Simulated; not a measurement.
# Metal on semiconductor: SiC/GaN/HfN, part 5 of 5

Is SiC/GaN/HfN a contact for electrons or for holes? The semiconductor is SiC zinc blende(111), undoped, with its far face capped by hydrogen, and the metal is HfN rock salt(111), with GaN zinc blende(111) between them (whole bilayers). After relaxation the nearest pair at the metal is N–Ga at 1.88 Å, along the normal. The common net has a side of 3.097 Å, which strains the semiconductor by +0.0 %, the layer between by -3.7 % and the metal by -3.3 %, against typed lattice constants near PBE's. The first steps treat the bulk crystals alone.

PBE DFT, plane waves, PAW files (the session's first sound run).

So far, transmission at the Fermi level (a spin, zone mean): step 5 (T(E) from the semiconductor into the metal, atomic planes …) 4.2e-5; step 6 (34 atoms, atomic planes in the barrier 6, gap between the …) 6.6e-6. Also channels of the lower lead: step 5 0.0278.

## (8) The first cell with another functional

This step: PBEsol DFT, plane waves, PAW files; ballistic transmission by layer matching between semi-infinite leads.

System of this step: SiC/GaN/HfN. The cell holds 32 atoms: 7 C, 7 Si, 9 N, 2 Ga, 6 Hf and 1 H. Cell: a = 3.097 Å, b = 3.097 Å, c = 54.012 Å, α = 90.0°, β = 90.0°, γ = 120.0°. Regions: left electrode, 14 atoms (7 C and 7 Si); barrier, 4 atoms (2 N and 2 Ga); right electrode, 13 atoms (7 N and 6 Hf). Vacuum lies along c.

The first cell is run again with another functional of like gap, which tests the alignment more than the gap.

The input, input.yaml:

```yaml
crystal:
  lattice:
    - [3.097, 0.0, 0.0]
    - [-1.5485, 2.6820806755, 0.0]
    - [0.0, 0.0, 54.0119493948]
  atoms:
    - { symbol: C, position: [0.66666667, 0.33333333, 0.1499668146] }
    - { symbol: Si, position: [0.0, 0.0, 0.1616699533] }
    - { symbol: C, position: [0.0, 0.0, 0.1967837219] }
    - { symbol: Si, position: [0.33333333, 0.66666667, 0.2084868606] }
    - { symbol: C, position: [0.33333333, 0.66666667, 0.2436006293] }
    - { symbol: Si, position: [0.66666667, 0.33333333, 0.255303768] }
    - { symbol: C, position: [0.66666667, 0.33333333, 0.2904175366] }
    - { symbol: Si, position: [0.0, 0.0, 0.3021206753] }
    - { symbol: C, position: [0.0, 0.0, 0.337234444] }
    - { symbol: Si, position: [0.33333333, 0.66666667, 0.3489375827] }
    - { symbol: C, position: [0.33333333, 0.66666667, 0.3840513514] }
    - { symbol: Si, position: [0.66666667, 0.33333333, 0.39575449] }
    - { symbol: C, position: [0.66666667, 0.33333333, 0.431079648] }
    - { symbol: Si, position: [0.0, 0.0, 0.4421700884] }
    - { symbol: "N", position: [0.0, 0.0, 0.4752188447] }
    - { symbol: Ga, position: [0.33333333, 0.66666667, 0.4897028473] }
    - { symbol: "N", position: [0.33333333, 0.66666667, 0.5248539774] }
    - { symbol: Ga, position: [0.66666667, 0.33333333, 0.5391471415] }
    - { symbol: "N", position: [0.66666667, 0.33333333, 0.5739740581] }
    - { symbol: Hf, position: [0.0, 0.0, 0.5955297845] }
    - { symbol: "N", position: [0.33333333, 0.66666667, 0.6190512857] }
    - { symbol: Hf, position: [0.66666667, 0.33333333, 0.644186062] }
    - { symbol: "N", position: [0.0, 0.0, 0.6693208384] }
    - { symbol: Hf, position: [0.33333333, 0.66666667, 0.6944556147] }
    - { symbol: "N", position: [0.66666667, 0.33333333, 0.7195903911] }
    - { symbol: Hf, position: [0.0, 0.0, 0.7447251674] }
    - { symbol: "N", position: [0.33333333, 0.66666667, 0.7698599438] }
    - { symbol: Hf, position: [0.66666667, 0.33333333, 0.7949947201] }
    - { symbol: "N", position: [0.0, 0.0, 0.8201294964] }
    - { symbol: Hf, position: [0.33333333, 0.66666667, 0.8452642728] }
    - { symbol: "N", position: [0.66666667, 0.33333333, 0.8703990491] }
    - { symbol: H, position: [0.66666667, 0.33333333, 0.1296009509] }
kpoints:
  mp_grid: { grid: [12, 12, 1] }
scf:
  occupations: { method: fermi_dirac, width: 0.1 }
  max_iter: 150
hamiltonian:
  xc: pbesol
efield:
  axis: 3
  dipole_correction: true
output:
  transmission:
    kmesh: [18, 18]
    e_range: [-2.5, 2.5]
    de: 0.05
    leads: [[5, 7], [24, 26]]
  dos: { projected: true, e_range: [-6, 5], de: 0.05 }
  write_potential: true
  write_density: true
  volumetric_format: npy
```

Run with:

```sh
dft run input.yaml --threads 4 --pin off --max-ram 16384MiB --backend cpu --events-out ev --progress --plain --runs-dir out
```

Numbers of over 12 decimals in the logs are rounded to 6 here.

The log of the run:

```text
[...]
Crystal: 32 atoms, lattice volume = 448.645 Å³
Basis set: ecut = 420 eV, 8701 PW (Γ)
Bands: 174, of which v1, the nominal top of the filled ones, is band 142 counted from 1 (141 counted from 0)
Symmetry: 6 space group operations
[...]
k-points: 19 of 144 (time reversal used)
[...]
SCF iter   1: F=—  HF=-110600.852573 eV  |F-HF|=—  |Δ(HF+E_count)|=         —  Δρ=1.39e-2  dr2=5.67e1  ethr=1.77e-3  p=-0.166 e·Å  D=-6.68e-2 V/Å  ΔV_dip=3.61 eV  dr2_dipole=7.66e1  V_vac-E_F(+/−)=7.83/4.25 eV  ⟨swp⟩=6.8  Hψ=14382  notcnv=0  defer=217
[...]
SCF iter  19: F=-110600.188788 eV  HF=-110600.188789 eV  |F-HF|=1.17e-7  |Δ(HF+E_count)|=   3.17e-9  Δρ=5.31e-7  dr2=5.74e-8  ethr=3.52e-11  p=-0.249 e·Å  D=-1.01e-1 V/Å  ΔV_dip=5.43 eV  dr2_dipole=6.23e-8  V_vac-E_F(+/−)=8.24/2.81 eV  ⟨swp⟩=17.6  Hψ=16434  notcnv=0
[...]
SCF 1 converged in 19 iterations: F = -110600.188788 eV  dr2 = 5.74e-8
[...]
transmission: 155 of 1517 steps passed
transmission: 307 of 1517 steps passed
[...]
transmission: 1517 of 1517 steps passed
[...]
SCF converged after 19 iterations
Free energy (F): -110600.188788 eV
[...]
Internal energy: -110600.015342 eV  (E = F + TS)
E sigma→0 (E₀):  -110600.102065 eV
Entropy (-TS):   -0.173447 eV (-5.420 meV/atom)
Fermi energy:    10.687616 eV
Dipole field:    D = -0.100303 V/Å  (p = -0.248688 e·Å, saw-weighted, corrected)
Work function:   Φ+ = 8.2367 eV   Φ− = 2.8194 eV
[...]
--- Band table (eV; the first three rows and the last of 19) ---
  k-point 0: bands = [... 138 lower, 10.1629, 10.5303, 10.5303, 10.9010, 11.0272, 11.0272, 11.4503, 11.5968, ... 28 higher]
  k-point 1: bands = [... 138 lower, 10.0187, 10.4736, 10.5258, 10.7479, 11.1155, 11.1820, 11.3602, 11.7840, ... 28 higher]
  k-point 2: bands = [... 138 lower, 9.4518, 9.9777, 10.5191, 10.5277, 11.0589, 11.4206, 11.7070, 11.8411, ... 28 higher]
  k-point 18: bands = [... 138 lower, 9.8102, 9.8344, 11.7347, 11.7984, 11.8445, 12.2946, 12.3649, 12.7342, ... 28 higher]
--- Transmission ---
  basis      : 73 plane waves across, 41 finite elements along
  points     : 37, standing for a mesh of 18 x 18
[...]
channels       : 2.777778e-2 a spin
[...]
slowest decay  : 0.0590 /Å at (0.4444, 0.0556)
[...]
channels       : 1.185185e0 a spin
[...]
slowest decay  : 0.4011 /Å at (0.3333, 0.3333)
  junction   : crystal 0 to crystal 1, 16.95 to 37.68 Å
    transmission   : 4.765247e-5 a spin
[...]
```

Run time: 3.1 min. Hardware: 4 threads of Arm Neoverse V2, shared host; peak memory 2.9 GiB; 12 min of CPU time.

This step gave:

| Quantity | Value |
| --- | --- |
| free energy | -110600.1888 eV |
| Fermi energy | 10.69 eV |
| transmission at the Fermi level (a spin, zone mean) | 4.77e-5 |
| potential step in the lower lead | 129.7 meV |
| potential step in the upper lead | 91.3 meV |

One spin. Table of transmission, zone mean by energy, zero at the Fermi level:

| energy (eV) | transmission, zone mean |
| --- | --- |
| -2.50 | 0.00125 |
| -2.35 | 6.2e-4 |
| -2.25 | 3.4e-4 |
| -2.10 | 2.2e-4 |
| -1.95 | 8.1e-5 |
| -1.80 | 0 |
| -1.70 | 0 |
| -1.55 | 0 |
| -1.40 | 0 |
| -1.30 | 0 |
| -1.15 | 0 |
| -1.00 | 0 |
| -0.90 | 0 |
| -0.75 | 0 |
| -0.60 | 0 |
| -0.45 | 0 |
| -0.35 | 0 |
| -0.20 | 0 |
| -0.05 | 2.9e-5 |
| 0.00 | 4.8e-5 |
| 0.05 | 6.3e-5 |
| 0.20 | 1.1e-4 |
| 0.35 | 2.7e-4 |
| 0.45 | 3.2e-4 |
| 0.60 | 4.4e-4 |
| 0.75 | 5.6e-4 |
| 0.90 | 0.00107 |
| 1.00 | 0.00149 |
| 1.15 | 0.00208 |
| 1.30 | 0.00357 |
| 1.40 | 0.00473 |
| 1.55 | 0.0115 |
| 1.70 | 0.0211 |
| 1.80 | 0.0302 |
| 1.95 | 0.0542 |
| 2.10 | 0.0869 |
| 2.25 | 0.183 |
| 2.35 | 0.254 |
| 2.50 | 0.341 |

One spin. Open channels, zone mean against energy, zero at the Fermi level:

| energy (eV) | lower lead | upper lead |
| --- | --- | --- |
| -2.50 | 1.10 | 0.287 |
| -2.35 | 0.898 | 0.324 |
| -2.25 | 0.75 | 0.324 |
| -2.10 | 0.620 | 0.417 |
| -1.95 | 0.435 | 0.417 |
| -1.80 | 0.306 | 0.491 |
| -1.70 | 0.287 | 0.528 |
| -1.55 | 0.157 | 0.620 |
| -1.40 | 0 | 0.657 |
| -1.30 | 0 | 0.694 |
| -1.15 | 0 | 0.735 |
| -1.00 | 0 | 0.864 |
| -0.90 | 0 | 0.957 |
| -0.75 | 0 | 0.957 |
| -0.60 | 0 | 1.07 |
| -0.45 | 0 | 1.07 |
| -0.35 | 0 | 1.07 |
| -0.20 | 0 | 1.09 |
| -0.05 | 0.0278 | 1.16 |
| 0.00 | 0.0278 | 1.19 |
| 0.05 | 0.0648 | 1.22 |
| 0.20 | 0.0648 | 1.30 |
| 0.35 | 0.120 | 1.44 |
| 0.45 | 0.139 | 1.52 |
| 0.60 | 0.176 | 1.5 |
| 0.75 | 0.176 | 1.56 |
| 0.90 | 0.231 | 1.65 |
| 1.00 | 0.306 | 1.59 |
| 1.15 | 0.343 | 1.61 |
| 1.30 | 0.343 | 1.5 |
| 1.40 | 0.361 | 1.57 |
| 1.55 | 0.472 | 1.70 |
| 1.70 | 0.528 | 1.67 |
| 1.80 | 0.565 | 1.69 |
| 1.95 | 0.602 | 1.69 |
| 2.10 | 0.639 | 1.69 |
| 2.25 | 0.75 | 1.86 |
| 2.35 | 0.806 | 1.95 |
| 2.50 | 0.898 | 2.21 |

Transmission over k1 and k2. At 0.0000 eV from the Fermi level.

Values in units of 1e-3, 12 rows by 16 columns, each cell a mean:
```
0.1 0.9 0.0 0.0 0.0 0.0 0.0 0.0 1.1 0.0 0.0 0.0 0.0 0.0 0.0 0.0
0.0 0.0 0.0 0.0 0.0 0.0 0.0 0.0 0.0 0.0 0.0 0.0 0.0 0.0 0.0 0.0
0.0 0.0 0.0 0.0 0.0 0.0 0.0 0.0 0.0 0.0 0.0 0.0 0.0 0.0 0.0 0.0
0.0 0.0 0.0 0.0 0.0 0.0 0.0 0.0 0.0 0.0 0.0 0.0 0.0 0.0 0.0 0.0
0.0 0.0 0.0 0.0 0.0 0.0 0.0 0.0 0.0 0.0 0.0 0.0 0.0 0.0 0.0 0.0
1.0 0.9 0.0 0.0 0.0 0.0 0.0 0.0 0.0 0.0 0.0 0.0 0.0 0.0 0.0 1.1
0.0 0.0 0.0 0.0 0.0 0.0 0.0 0.0 0.0 0.0 0.0 0.0 0.0 0.0 0.0 0.0
0.0 0.0 0.0 0.0 0.0 0.0 0.0 0.0 0.0 0.0 0.0 0.0 0.0 0.0 0.0 0.0
0.0 0.0 0.0 0.0 0.0 0.0 0.0 0.0 0.0 0.0 0.0 0.0 0.0 0.0 0.0 0.0
0.0 0.0 0.0 0.0 0.0 0.0 0.0 0.0 0.0 0.0 0.0 0.0 0.0 0.0 0.0 0.0
0.0 0.0 0.0 0.0 0.0 0.0 0.0 0.0 0.5 0.0 0.0 0.0 0.0 0.0 0.0 0.5
0.9 0.0 0.0 0.0 0.0 0.0 0.0 0.0 1.4 0.0 0.0 0.0 0.0 0.0 0.0 0.5
```
Columns: k1 (b1) from -0.5 to 0.444; rows upwards: k2 (b2) from -0.5 to 0.444.

Projected DOS an atom over height of the atomic layer and energy from the Fermi level. Layers: H C Si C Si C Si C Si C Si C Si C Si N Ga N Ga N Hf N Hf N Hf N Hf N Hf N Hf N; projections on atoms miss part of the total, and the computed bands can run out at the top of the range; a column is the mean of 2 neighbouring layers, the last of those left over.

Ten even steps from '_' (0.00 states/eV) to '@' (1.66 states/eV), each cell a mean:
```
__..............::..--++++++++--
..........::........--++++==++--
..::................------------
....::::::..::::::..--======----
________......::::..--------::::
______________....__::::::::....
__________........__::::::::::..
____________________....::::::..
____________________....::::::..
____________________............
______________________......::@@
______________________......__++
______________________........++
..____________________________--
....::::....____..==..________**
::------::::..__..==..__________
..----::----::..::::..__________
..--::----------==--..........__
..--------------==++::::::::==..
..::--::::------::..----====##..
::::::::::::::----::%%####%%##..
::::::::::::::--::..++####**++..
```
Columns: height of the atomic layer (Å) from 7.55 to 46.3 (not evenly spaced); rows upwards: energy from the Fermi level (eV) from -6 to 5.

The semiconductor's channels close between -1.45 and -0.15 eV. In the worse lead the potential repeats within 130 meV, which the program flags as too much for a lead, so a field runs through the lead, as a polar stacking gives, or the lead is short. At one or more of this run's solves the program warned of density in the dipole ramp over its bound, where dipole, forces and levels can be off.

## (9) A repeat with changed settings

This step: PBE DFT, plane waves, PAW files; ballistic transmission by layer matching between semi-infinite leads; changed: output.transmission.kmesh = [4, 4].

It is meant to test whether the mesh across the current is converged. Where the input is shown as a difference, that is against the step before, not the twin.

input.yaml: that of step 8 with these lines changed.

```diff
@@ -44,3 +44,3 @@
 hamiltonian:
-  xc: pbesol
+  xc: pbe
 efield:
@@ -50,3 +50,3 @@
   transmission:
-    kmesh: [18, 18]
+    kmesh: [4, 4]
     e_range: [-2.5, 2.5]
```

The log of the run:

```text
[...]
Crystal: 32 atoms, lattice volume = 448.645 Å³
Basis set: ecut = 420 eV, 8701 PW (Γ)
Bands: 174, of which v1, the nominal top of the filled ones, is band 142 counted from 1 (141 counted from 0)
Symmetry: 6 space group operations
[...]
k-points: 19 of 144 (time reversal used)
[...]
SCF iter   1: F=—  HF=-111596.343617 eV  |F-HF|=—  |Δ(HF+E_count)|=         —  Δρ=1.24e-2  dr2=3.66e1  ethr=1.77e-3  p=-0.166 e·Å  D=-6.68e-2 V/Å  ΔV_dip=3.61 eV  dr2_dipole=4.74e1  V_vac-E_F(+/−)=7.75/4.17 eV  ⟨swp⟩=6.8  Hψ=14451  notcnv=0  defer=216
[...]
SCF iter  16: F=-111595.777910 eV  HF=-111595.777910 eV  |F-HF|=7.75e-8  |Δ(HF+E_count)|=   1.84e-8  Δρ=2.06e-6  dr2=5.88e-8  ethr=3.52e-11  p=-0.251 e·Å  D=-1.01e-1 V/Å  ΔV_dip=5.47 eV  dr2_dipole=3.61e-8  V_vac-E_F(+/−)=8.20/2.73 eV  ⟨swp⟩=18.4  Hψ=19272  notcnv=0
[...]
SCF 1 converged in 16 iterations: F = -111595.777910 eV  dr2 = 5.88e-8
[...]
transmission: 20 of 164 steps passed
transmission: 36 of 164 steps passed
[...]
transmission: 164 of 164 steps passed
[...]
SCF converged after 16 iterations
Free energy (F): -111595.777910 eV
[...]
Internal energy: -111595.604395 eV  (E = F + TS)
E sigma→0 (E₀):  -111595.691152 eV
Entropy (-TS):   -0.173515 eV (-5.422 meV/atom)
Fermi energy:    10.841684 eV
Dipole field:    D = -0.101470 V/Å  (p = -0.251581 e·Å, saw-weighted, corrected)
Work function:   Φ+ = 8.2081 eV   Φ− = 2.7278 eV
[...]
--- Band table (eV; the first three rows and the last of 19) ---
  k-point 0: bands = [... 138 lower, 10.3204, 10.6846, 10.6846, 11.0557, 11.1890, 11.1890, 11.5821, 11.7593, ... 28 higher]
  k-point 1: bands = [... 138 lower, 10.1798, 10.6282, 10.6801, 10.9015, 11.2736, 11.3454, 11.5107, 11.9177, ... 28 higher]
  k-point 2: bands = [... 138 lower, 9.6182, 10.1394, 10.6734, 10.6838, 11.2100, 11.5801, 11.8709, 11.9858, ... 28 higher]
  k-point 18: bands = [... 138 lower, 9.9866, 9.9893, 11.8815, 11.9464, 11.9932, 12.4412, 12.5127, 12.8835, ... 28 higher]
--- Transmission ---
  basis      : 73 plane waves across, 41 finite elements along
  points     : 4, standing for a mesh of 4 x 4
[...]
channels       : 1.875000e-1 a spin
[...]
slowest decay  : 0.2521 /Å at (0.0000, 0.0000)
[...]
channels       : 1.500000e0 a spin
[...]
junction   : crystal 0 to crystal 1, 16.95 to 37.68 Å
    transmission   : 2.486158e-4 a spin
[...]
```

It took 2 min on 4 threads; peak memory 2.9 GiB; 7.9 min of CPU time.

Residual by cycle:

cycle, log10 residual and a bar from the least value:
```
        1        1.6 ############################
        2        2.3 ##############################
        4        1.0 ##########################
        5        0.0 #######################
        6        0.4 ########################
        8       -0.7 #####################
        9       -1.2 ###################
       11       -2.0 ################
       12       -4.0 ##########
       13       -5.0 #######
       15       -6.0 ####
       16       -7.2
```

The run finished with changed settings (output.transmission.kmesh = [4, 4]); it serves as a test.

The mean transmission between -2.50 and +2.50 eV is 0.0511 against 0.0224 in the twin: a factor of 2.3, at 0.66 times the CPU time.

Side by side:

| quantity | this run | sound run | difference |
| --- | --- | --- | --- |
| transmission at the Fermi level (a spin, zone mean) | 2.486e-4 | 4.171e-5 | 2.1e-4 |
| channels of the lower lead | 0.1875 | 0.027778 | 0.160 |
| channels of the upper lead | 1.5 | 1.1852 | 0.315 |

The two runs differ clearly in the channels of the lower lead: 0.188 against 0.0278.

## (10) Results

```json
{
 "valence edge of the semiconductor lead against the Fermi level, 4 planes": "-1.55 eV",
 "conduction edge of the semiconductor lead against the Fermi level, 4 planes": "-0.15 eV",
 "valence edge of the semiconductor lead against the Fermi level, 6 planes": "-1.55 eV",
 "conduction edge of the semiconductor lead against the Fermi level, 6 planes": "-0.15 eV",
 "valence edge of the semiconductor lead against the Fermi level, PBEsol": "-1.45 eV",
 "conduction edge of the semiconductor lead against the Fermi level, PBEsol": "-0.15 eV"
}
```

The metal's Fermi level lies inside the conduction band of the semiconductor (edges at -1.55 and -0.15 eV), so no Schottky barrier is left for electrons in the semiconductor, and the layer between limits the current. The edges are read from the typed mesh and energy grid, to 0.05 eV at best; the semiconductor's potential still steps by 130 meV a period, so they depend on where the lead is cut. Adding 2 atomic planes to the layer under the metal moves the conduction edge by +0.00 eV, about one grid step or less. PBEsol moves the edges to -1.45 and -0.15 eV, 1.30 eV apart on the grid against 1.40 eV. The semiconductor is undoped and only a few nanometres thick, with its far face capped by hydrogen. A semilocal functional narrows gaps, and the two barriers add up to the gap, so their sum is too small. No spin-orbit coupling, phonons, disorder or image charges enter; the interfaces are ordered, one cell wide and lattice-matched by strain. Semilocal gaps are too small, which can bring a band edge of the barrier nearer to the Fermi level than it is.

[Logs are printed without paths, hosts, clocks, repeated set-up lines and the standing remarks that a program may print on its own settings, such as how far it seeks lower states.]

[Hosts, paths, dates, database ids (printed as entryN), source tags and the programs' standing remarks are cut or masked in the printed files.]
